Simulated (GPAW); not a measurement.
# A B chain with one bond drawn out by 1.4 Å: converging a transmission, part 2 of 4

Aim: the cheapest settings that leave the conductance of a B chain with one bond drawn out by 1.4 Å unchanged.

GPAW 26.7.0; GPAW LCAO, PAW setups; Landauer transmission from Green's functions with principal layers (ASE), zero bias.

So far, conductance (G₀): step 2 (base settings) 0.281; step 3 (k-points along the lead 36, n lead 2, period 3.1 Å) 0.283; step 4 (k-points along the lead 24, n lead 3, period 4.65 Å) 0.280; step 7 (grid spacing 0.3 Å) 0.279.

### Step 8. Varying the grid spacing

Input file run.py:

```python
import json
import numpy as np
from ase import Atoms
from ase.transport.calculators import TransportCalculator
from gpaw import GPAW, FermiDirac
from gpaw.lcao.tools import get_lcao_hamiltonian
from scipy.linalg import eigh

# The junction with lead layers at both ends, along the third cell vector
device = Atoms(
    ['B', 'B', 'B', 'B', 'B', 'B', 'B', 'B', 'B', 'B', 'B', 'B'],
    positions=[
        [4.50000, 4.50000, 0.77500],
        [4.50000, 4.50000, 2.32500],
        [4.50000, 4.50000, 3.87500],
        [4.50000, 4.50000, 5.42500],
        [4.50000, 4.50000, 6.97500],
        [4.50000, 4.50000, 8.52500],
        [4.50000, 4.50000, 11.47500],
        [4.50000, 4.50000, 13.02500],
        [4.50000, 4.50000, 14.57500],
        [4.50000, 4.50000, 16.12500],
        [4.50000, 4.50000, 17.67500],
        [4.50000, 4.50000, 19.22500]],
    cell=[[9.0, 0.0, 0.0], [0.0, 9.0, 0.0], [0.0, 0.0, 20.0]],
    pbc=True)

# One principal layer of the lead: the first 4 atoms of the device
lead = Atoms(
    ['B', 'B', 'B', 'B'],
    positions=[
        [4.50000, 4.50000, 0.77500],
        [4.50000, 4.50000, 2.32500],
        [4.50000, 4.50000, 3.87500],
        [4.50000, 4.50000, 5.42500]],
    cell=[[9.0, 0.0, 0.0], [0.0, 9.0, 0.0], [0.0, 0.0, 6.2]],
    pbc=True)

settings = dict(mode='lcao', basis='szp(dzp)', xc='LDA', h=0.26,
                occupations=FermiDirac(0.1), maxiter=250,
                mixer=dict(beta=0.1, nmaxold=8, weight=100.0),
                convergence=dict(density=0.0001))
energies = np.arange(-2, 2 + 1e-9, 0.05)
eta = 0.0001
n1, n2 = 1, 1
# k and -k transmit alike, so half of the mesh across the current serves
mesh = [(i, j) for i in range(n1) for j in range(n2) if (i, j) <= (-i % n1, -j % n2)]
weights = np.array([1 if (i, j) == (-i % n1, -j % n2) else 2 for i, j in mesh]) / (n1 * n2)

# [... helper functions left out ...]
fermi_lead = ground_state(lead, (1, 1, 18), 'lead.txt')
fermi_device = ground_state(device, (1, 1, 4), 'device.txt')
# [... loop over the mesh left out, but for ...]
        # Shift the lead onto the potential of the device's first layer
        shift = ((H[:, 0, 0] - H0[:, 0, 0]) / S0[0, 0]).real.mean()
# [...]
kT = 8.617333e-5 * 200
bias = [0.1, 0.2, 0.5, 1.0, 1.5, 2.0]
# [... integrals and printing left out ...]
```

The run is started by

```console
$ OMP_NUM_THREADS=1 OPENBLAS_NUM_THREADS=1 python run.py
```

Output:

```text
basis functions: device 108, principal layer 36
Fermi level: lead -6.3885 eV, device -6.2597 eV; lead shifted by 0.0470 eV
largest coupling past the next layer 9.47e-05 eV, largest misfit of the first layer 0.145 eV
  E-E_F (eV)   T (one spin)  [channel counts left out]
    -2.000    2.3522e-17
    -1.950    1.6101e-17
    -1.900    1.0852e-17
    -1.850    7.0764e-18
    -1.800    4.3214e-18
    -1.750    2.3404e-18
    -1.700    1.2308e-18
    -1.650    3.0379e-18
    -1.600    6.5844e-17
    -1.550    1.1922e-16
    -1.500    2.7730e-17
    -1.450    2.5748e-17
    -1.400    4.1819e-17
    -1.350    8.7587e-17
    -1.300    2.0684e-16
    -1.250    5.2740e-16
[...]
1.650    1.2843e-01
     1.700    1.2964e-01
     1.750    1.3082e-01
     1.800    1.3198e-01
     1.850    1.3312e-01
     1.900    1.3423e-01
     1.950    1.3531e-01
     2.000    1.3637e-01
conductance at 200 K: 0.28038 G0 a cell; thermopower 4.681 uV/K
current from the zero-bias T(E) at 0.1 V: 2.1664 uA
current from the zero-bias T(E) at 0.2 V: 4.2965 uA
current from the zero-bias T(E) at 0.5 V: 10.09 uA
current from the zero-bias T(E) at 1.0 V: 16.464 uA
current from the zero-bias T(E) at 1.5 V: 20.42 uA
current from the zero-bias T(E) at 2.0 V: 22.884 uA
```

The job ended after 15 s (1 thread of AMD EPYC 7R43, shared host; peak memory 0.38 GiB).

Numbers from this step:

```
conductance                                    : 0.2804 G₀
thermopower                                    : 4.681 μV/K
largest coupling past the next principal layer : 9.47e-5 eV
largest misfit of the first principal layer    : 0.1446 eV
shift that aligns the lead                     : 0.04699 eV
transmission at the Fermi level (one spin)     : 0.2817
```

One spin. Transmission, zone mean against energy, zero at the Fermi level:

energy (eV), transmission, zone mean and a bar:
```
    -2.00      0.000 
    -1.85      0.000 
    -1.70      0.000 
    -1.60      0.000 
    -1.45      0.000 
    -1.30      0.000 
    -1.15      0.000 
    -1.05      0.000 
    -0.90      0.000 
    -0.75      0.228 #######################
    -0.60      0.060 ######
    -0.50      0.089 #########
    -0.35      0.177 ##################
    -0.20      0.275 ############################
    -0.10      0.298 ##############################
    -0.05      0.293 ##############################
     0.00      0.282 ############################
     0.05      0.266 ###########################
     0.20      0.211 #####################
     0.35      0.169 #################
     0.50      0.143 ##############
     0.60      0.132 #############
     0.75      0.122 ############
     0.90      0.118 ############
     1.05      0.117 ############
     1.15      0.118 ############
     1.30      0.120 ############
     1.45      0.124 ############
     1.60      0.127 #############
     1.70      0.130 #############
     1.85      0.133 #############
     2.00      0.136 ##############
```

Not self-consistent under bias; the bias window is split evenly. Table of current through one cell, from the zero-bias transmission by bias:

| bias (V) | current through one cell, from the zero-bias transmission (μA) |
| --- | --- |
| 0.100 | 2.17 |
| 0.200 | 4.30 |
| 0.500 | 10.1 |
| 1.000 | 16.5 |
| 1.500 | 20.4 |
| 2.000 | 22.9 |

The conductance equals that of the base run to 0.2 %.

### Step 9. Varying the grid spacing

Edit run.py of step 8 so:

```diff
@@ -38,3 +38,3 @@
 
-settings = dict(mode='lcao', basis='szp(dzp)', xc='LDA', h=0.26,
+settings = dict(mode='lcao', basis='szp(dzp)', xc='LDA', h=0.22,
                 occupations=FermiDirac(0.1), maxiter=250,
```

Output:

```text
basis functions: device 108, principal layer 36
Fermi level: lead -6.3928 eV, device -6.2640 eV; lead shifted by 0.0466 eV
largest coupling past the next layer 9.34e-05 eV, largest misfit of the first layer 0.144 eV
  E-E_F (eV)   T (one spin)  [channel counts left out]
    -2.000    1.9536e-17
    -1.950    1.2968e-17
    -1.900    8.3661e-18
[...]
1.950    1.3533e-01
     2.000    1.3639e-01
conductance at 200 K: 0.28062 G0 a cell; thermopower 4.673 uV/K
current from the zero-bias T(E) at 0.1 V: 2.1683 uA
current from the zero-bias T(E) at 0.2 V: 4.3002 uA
current from the zero-bias T(E) at 0.5 V: 10.098 uA
current from the zero-bias T(E) at 1.0 V: 16.477 uA
current from the zero-bias T(E) at 1.5 V: 20.436 uA
current from the zero-bias T(E) at 2.0 V: 22.902 uA
```

Elapsed: 17 s, on 1 thread; peak memory 0.51 GiB.

The conductance equals that of the base run to 0.2 %.

### Step 10. Grid spacing: h = 0.16

Edit run.py of step 9 so:

```diff
@@ -38,3 +38,3 @@
 
-settings = dict(mode='lcao', basis='szp(dzp)', xc='LDA', h=0.22,
+settings = dict(mode='lcao', basis='szp(dzp)', xc='LDA', h=0.16,
                 occupations=FermiDirac(0.1), maxiter=250,
```

Output:

```text
basis functions: device 108, principal layer 36
Fermi level: lead -6.3944 eV, device -6.2653 eV; lead shifted by 0.0466 eV
largest coupling past the next layer 9.79e-05 eV, largest misfit of the first layer 0.144 eV
  E-E_F (eV)   T (one spin)  [channel counts left out]
    -2.000    1.9593e-17
    -1.950    1.2998e-17
    -1.900    8.3739e-18
[...]
1.950    1.3533e-01
     2.000    1.3639e-01
conductance at 200 K: 0.28053 G0 a cell; thermopower 4.673 uV/K
current from the zero-bias T(E) at 0.1 V: 2.1675 uA
current from the zero-bias T(E) at 0.2 V: 4.2986 uA
current from the zero-bias T(E) at 0.5 V: 10.093 uA
current from the zero-bias T(E) at 1.0 V: 16.465 uA
current from the zero-bias T(E) at 1.5 V: 20.427 uA
current from the zero-bias T(E) at 2.0 V: 22.895 uA
```

Wall time 44 s (1 thread); peak memory 1.1 GiB.

One spin. The transmission, zone mean by energy, zero at the Fermi level:

| energy (eV) | transmission, zone mean |
| --- | --- |
| -2.00 | 0 |
| -1.85 | 0 |
| -1.70 | 0 |
| -1.60 | 0 |
| -1.45 | 0 |
| -1.30 | 0 |
| -1.15 | 0 |
| -1.05 | 0 |
| -0.90 | 7.7e-12 |
| -0.75 | 0.234 |
| -0.60 | 0.0601 |
| -0.50 | 0.0888 |
| -0.35 | 0.177 |
| -0.20 | 0.275 |
| -0.10 | 0.298 |
| -0.05 | 0.293 |
| 0.00 | 0.282 |
| 0.05 | 0.266 |
| 0.20 | 0.212 |
| 0.35 | 0.169 |
| 0.50 | 0.143 |
| 0.60 | 0.132 |
| 0.75 | 0.122 |
| 0.90 | 0.118 |
| 1.05 | 0.117 |
| 1.15 | 0.118 |
| 1.30 | 0.120 |
| 1.45 | 0.124 |
| 1.60 | 0.127 |
| 1.70 | 0.130 |
| 1.85 | 0.133 |
| 2.00 | 0.136 |

The conductance equals that of the base run to 0.2 %.

### Step 11. Grid spacing: h = 0.14

Edit run.py of step 10 so:

```diff
@@ -38,3 +38,3 @@
 
-settings = dict(mode='lcao', basis='szp(dzp)', xc='LDA', h=0.16,
+settings = dict(mode='lcao', basis='szp(dzp)', xc='LDA', h=0.14,
                 occupations=FermiDirac(0.1), maxiter=250,
```

Output:

```text
basis functions: device 108, principal layer 36
Fermi level: lead -6.3945 eV, device -6.2653 eV; lead shifted by 0.0466 eV
largest coupling past the next layer 9.60e-05 eV, largest misfit of the first layer 0.144 eV
  E-E_F (eV)   T (one spin)  [channel counts left out]
    -2.000    1.9410e-17
    -1.950    1.2841e-17
    -1.900    8.2399e-18
[...]
1.950    1.3532e-01
     2.000    1.3638e-01
conductance at 200 K: 0.28052 G0 a cell; thermopower 4.672 uV/K
current from the zero-bias T(E) at 0.1 V: 2.1674 uA
current from the zero-bias T(E) at 0.2 V: 4.2985 uA
current from the zero-bias T(E) at 0.5 V: 10.093 uA
current from the zero-bias T(E) at 1.0 V: 16.465 uA
current from the zero-bias T(E) at 1.5 V: 20.427 uA
current from the zero-bias T(E) at 2.0 V: 22.894 uA
```

Elapsed: 66 s, on 1 thread; peak memory 1.6 GiB.

The conductance equals that of the base run to 0.2 %.

### Step 12. Convergence in the grid spacing

The runs and the base run on one axis.

This step: convergence of the conductance (GPAW 26.7.0).

Conductance against grid spacing:

| grid spacing (Å) | conductance (G₀) |
| --- | --- |
| 0.1400 | 0.281 |
| 0.1600 | 0.281 |
| 0.2000 | 0.281 |
| 0.2200 | 0.281 |
| 0.2600 | 0.280 |
| 0.3000 | 0.279 |

### Step 13. Smearing: width = 0.01

Smearing helps the SCF of a metal converge, but it blurs occupations at band edges near the Fermi level.

This step: GPAW LCAO, PAW setups; Landauer transmission from Green's functions with principal layers (ASE), zero bias (GPAW 26.7.0).

Edit run.py of step 11 so:

```diff
@@ -38,4 +38,4 @@
 
-settings = dict(mode='lcao', basis='szp(dzp)', xc='LDA', h=0.14,
-                occupations=FermiDirac(0.1), maxiter=250,
+settings = dict(mode='lcao', basis='szp(dzp)', xc='LDA', h=0.2,
+                occupations=FermiDirac(0.01), maxiter=250,
                 mixer=dict(beta=0.1, nmaxold=8, weight=100.0),
```

Output:

```text
basis functions: device 108, principal layer 36
Fermi level: lead -6.4080 eV, device -6.2778 eV; lead shifted by 0.0782 eV
largest coupling past the next layer 9.57e-05 eV, largest misfit of the first layer 0.205 eV
  E-E_F (eV)   T (one spin)  [channel counts left out]
    -2.000    2.6274e-17
    -1.950    1.7941e-17
    -1.900    1.2067e-17
    -1.850    7.8475e-18
    -1.800    4.7598e-18
    -1.750    2.5028e-18
    -1.700    1.1185e-18
    -1.650    2.5736e-18
    -1.600    6.6346e-17
    -1.550    1.1960e-16
    -1.500    2.7045e-17
    -1.450    2.2923e-17
    -1.400    3.4365e-17
    -1.350    6.8642e-17
    -1.300    1.5730e-16
    -1.250    3.9102e-16
[...]
1.650    1.2950e-01
     1.700    1.3096e-01
     1.750    1.3234e-01
     1.800    1.3361e-01
     1.850    1.3479e-01
     1.900    1.3587e-01
     1.950    1.3687e-01
     2.000    1.3778e-01
conductance at 200 K: 0.34595 G0 a cell; thermopower 6.517 uV/K
current from the zero-bias T(E) at 0.1 V: 2.6689 uA
current from the zero-bias T(E) at 0.2 V: 5.268 uA
current from the zero-bias T(E) at 0.5 V: 11.953 uA
current from the zero-bias T(E) at 1.0 V: 18.057 uA
current from the zero-bias T(E) at 1.5 V: 21.165 uA
current from the zero-bias T(E) at 2.0 V: 23.31 uA
```

It took 23 s on 1 thread; peak memory 0.64 GiB.

Numbers from this step:

* conductance: 0.3460 G₀
* thermopower: 6.517 μV/K
* largest coupling past the next principal layer: 9.57e-5 eV
* largest misfit of the first principal layer: 0.2054 eV
* shift that aligns the lead: 0.07822 eV
* transmission at the Fermi level (one spin): 0.3485

One spin. Table of transmission, zone mean by energy, zero at the Fermi level:

energy (eV), transmission, zone mean and a bar:
```
   -2.000      0.000 
   -1.800      0.000 
   -1.600      0.000 
   -1.400      0.000 
   -1.200      0.000 
   -1.000      0.000 
   -0.800      0.000 
   -0.600      0.040 ###
   -0.400      0.118 #########
   -0.200      0.321 ##########################
   -0.100      0.373 ##############################
    0.000      0.349 ############################
    0.200      0.230 ###################
    0.400      0.156 #############
    0.600      0.123 ##########
    0.800      0.111 #########
    1.000      0.110 #########
    1.200      0.114 #########
    1.400      0.121 ##########
    1.600      0.128 ##########
    1.800      0.134 ###########
    2.000      0.138 ###########
```

Not self-consistent under bias; the bias window is split evenly. The current through one cell, from the zero-bias transmission by bias:

| bias (V) | current through one cell, from the zero-bias transmission (μA) |
| --- | --- |
| 0.100 | 2.67 |
| 0.200 | 5.27 |
| 0.500 | 12.0 |
| 1.000 | 18.1 |
| 1.500 | 21.2 |
| 2.000 | 23.3 |

The conductance, 0.346 G₀, lies 23 % above that of the base run.

### Step 14. Smearing: width = 0.03

Edit run.py of step 13 so:

```diff
@@ -39,3 +39,3 @@
 settings = dict(mode='lcao', basis='szp(dzp)', xc='LDA', h=0.2,
-                occupations=FermiDirac(0.01), maxiter=250,
+                occupations=FermiDirac(0.03), maxiter=250,
                 mixer=dict(beta=0.1, nmaxold=8, weight=100.0),
```

Output:

```text
basis functions: device 108, principal layer 36
Fermi level: lead -6.4078 eV, device -6.2757 eV; lead shifted by 0.0757 eV
largest coupling past the next layer 9.57e-05 eV, largest misfit of the first layer 0.204 eV
  E-E_F (eV)   T (one spin)  [channel counts left out]
    -2.000    2.5714e-17
    -1.950    1.7539e-17
    -1.900    1.1775e-17
    -1.850    7.6310e-18
    -1.800    4.5997e-18
    -1.750    2.3920e-18
    -1.700    1.0799e-18
    -1.650    2.8505e-18
    -1.600    7.9146e-17
    -1.550    1.1004e-16
    -1.500    2.6790e-17
    -1.450    2.3230e-17
    -1.400    3.5291e-17
    -1.350    7.0976e-17
    -1.300    1.6328e-16
    -1.250    4.0710e-16
[...]
1.650    1.2953e-01
     1.700    1.3099e-01
     1.750    1.3235e-01
     1.800    1.3362e-01
     1.850    1.3480e-01
     1.900    1.3588e-01
     1.950    1.3687e-01
     2.000    1.3779e-01
conductance at 200 K: 0.34347 G0 a cell; thermopower 6.589 uV/K
current from the zero-bias T(E) at 0.1 V: 2.6501 uA
current from the zero-bias T(E) at 0.2 V: 5.2329 uA
current from the zero-bias T(E) at 0.5 V: 11.899 uA
current from the zero-bias T(E) at 1.0 V: 18.027 uA
current from the zero-bias T(E) at 1.5 V: 21.144 uA
current from the zero-bias T(E) at 2.0 V: 23.292 uA
```

Run time: 23 s. Hardware: 1 thread; peak memory 0.64 GiB.

Numbers from this step:

* conductance: 0.3435 G₀
* thermopower: 6.589 μV/K
* largest misfit of the first principal layer: 0.2041 eV
* shift that aligns the lead: 0.07571 eV
* transmission at the Fermi level (one spin): 0.3460

One spin. Table of transmission, zone mean by energy, zero at the Fermi level:

| energy (eV) | transmission, zone mean |
| --- | --- |
| -2.000 | 0 |
| -1.800 | 0 |
| -1.600 | 0 |
| -1.400 | 0 |
| -1.200 | 0 |
| -1.000 | 0 |
| -0.800 | 8.2e-10 |
| -0.600 | 0.0409 |
| -0.400 | 0.120 |
| -0.200 | 0.322 |
| -0.100 | 0.371 |
| 0.000 | 0.346 |
| 0.200 | 0.229 |
| 0.400 | 0.155 |
| 0.600 | 0.123 |
| 0.800 | 0.111 |
| 1.000 | 0.110 |
| 1.200 | 0.115 |
| 1.400 | 0.121 |
| 1.600 | 0.128 |
| 1.800 | 0.134 |
| 2.000 | 0.138 |

Not self-consistent under bias; the bias window is split evenly. Current through one cell, from the zero-bias transmission against bias:

| bias (V) | current through one cell, from the zero-bias transmission (μA) |
| --- | --- |
| 0.100 | 2.65 |
| 0.200 | 5.23 |
| 0.500 | 11.9 |
| 1.000 | 18.0 |
| 1.500 | 21.1 |
| 2.000 | 23.3 |

The conductance, 0.343 G₀, lies 22 % above that of the base run.

### Step 15. Smearing: width = 0.2

Edit run.py of step 14 so:

```diff
@@ -39,3 +39,3 @@
 settings = dict(mode='lcao', basis='szp(dzp)', xc='LDA', h=0.2,
-                occupations=FermiDirac(0.03), maxiter=250,
+                occupations=FermiDirac(0.2), maxiter=250,
                 mixer=dict(beta=0.1, nmaxold=8, weight=100.0),
```

Output:

```text
basis functions: device 108, principal layer 36
Fermi level: lead -6.3446 eV, device -6.2198 eV; lead shifted by 0.0167 eV
largest coupling past the next layer 9.57e-05 eV, largest misfit of the first layer 0.096 eV
  E-E_F (eV)   T (one spin)  [channel counts left out]
    -2.000    1.0429e-17
    -1.950    6.4579e-18
    -1.900    3.7554e-18
[...]
1.950    1.3423e-01
     2.000    1.3543e-01
conductance at 200 K: 0.20897 G0 a cell; thermopower 1.699 uV/K
current from the zero-bias T(E) at 0.1 V: 1.617 uA
current from the zero-bias T(E) at 0.2 V: 3.2211 uA
current from the zero-bias T(E) at 0.5 V: 7.825 uA
current from the zero-bias T(E) at 1.0 V: 14.133 uA
current from the zero-bias T(E) at 1.5 V: 18.589 uA
current from the zero-bias T(E) at 2.0 V: 21.381 uA
```

Wall time 23 s (1 thread); peak memory 0.64 GiB.

One spin. Transmission, zone mean against energy, zero at the Fermi level:

| energy (eV) | transmission, zone mean |
| --- | --- |
| -2.00 | 0 |
| -1.85 | 0 |
| -1.70 | 0 |
| -1.60 | 0 |
| -1.45 | 0 |
| -1.30 | 0 |
| -1.15 | 0 |
| -1.05 | 0 |
| -0.90 | 8.4e-11 |
| -0.75 | 0.0657 |
| -0.60 | 0.0900 |
| -0.50 | 0.120 |
| -0.35 | 0.171 |
| -0.20 | 0.206 |
| -0.10 | 0.213 |
| -0.05 | 0.212 |
| 0.00 | 0.209 |
| 0.05 | 0.205 |
| 0.20 | 0.186 |
| 0.35 | 0.167 |
| 0.50 | 0.152 |
| 0.60 | 0.144 |
| 0.75 | 0.135 |
| 0.90 | 0.129 |
| 1.05 | 0.126 |
| 1.15 | 0.125 |
| 1.30 | 0.125 |
| 1.45 | 0.125 |
| 1.60 | 0.127 |
| 1.70 | 0.129 |
| 1.85 | 0.132 |
| 2.00 | 0.135 |

The conductance, 0.209 G₀, lies 26 % below that of the base run.

[end of part 2 of 4]

[Logs are printed without paths, hosts, clocks, repeated set-up lines and the standing remarks that a program may print on its own settings, such as how far it seeks lower states.]

[Hosts, paths, dates, database ids (printed as entryN), source tags and the programs' standing remarks are cut or masked in the printed files.]
